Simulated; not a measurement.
Two G0W0 runs on WS2 (2H monolayer).

The cell holds 3 atoms: 1 W and 2 S. Cell: a = 3.159 Å, b = 3.159 Å, c = 29.500 Å, α = 90.0°, β = 90.0°, γ = 120.0°. Vacuum lies along c.

```xyz
3
Lattice="3.1594 0.0000 0.0000 -1.5797 2.7361 0.0000 0.0000 0.0000 29.5000" Properties=species:S:1:pos:R:3
W     0.0000    1.8241   14.7500
S     1.5797    0.9120   16.3261
S     1.5797    0.9120   13.1739
```

The structure was relaxed with PBE-D3(BJ). The runs that relaxed it are not among those shown. Spin-orbit coupling is left out unless a run names it. PAW set soft_2, made with PBE.

The first (start PBE, 9×9×1 mesh, 494 empty bands, screening to 90 eV; 1 × NVIDIA H100 80GB HBM3 (shared by 6 runs) with 3 threads of AMD EPYC 7R13 (Zen 3), shared host) gave, on its mesh: starting gap 1.92 eV, G0W0 gap 2.75 eV, mean of 1 + 4πα/V (set by the cell height) 2.77, 53 s.

The second changes empty bands from 494 to 204 and screening cutoff (eV) from 90.0 to 50. What does it give?

It gave: starting gap 1.92 eV, G0W0 gap 2.77 eV, mean of 1 + 4πα/V (set by the cell height) 2.81, 25 s. The G0W0 gap moves by +0.02 eV, +0.00 eV from the start and +0.02 eV from the correction. Σc changes by +0.29 eV at the valence top and +0.30 eV at the conduction bottom, and Σx − Vxc between them by −0.0002 eV.

Limits: not at the basis limit; coarse mesh for a sheet; no spin-orbit coupling.

[Paths, hosts, dates, memory and timing lines, banners, echoed tables and standing remarks are left out of the program output.]

[Logs are printed without paths, hosts, clocks, repeated set-up lines and the standing remarks that a program may print on its own settings, such as how far it seeks lower states.]

[Runs of the session that timed out or met a known fault of the program may be left out.]

[Cells called generated may have been cut or substituted from an entry of the Crystallography Open Database or the Materials Project.]

[Hosts, paths, dates, database ids (printed as entryN), source tags and the programs' standing remarks are cut or masked in the printed files.]
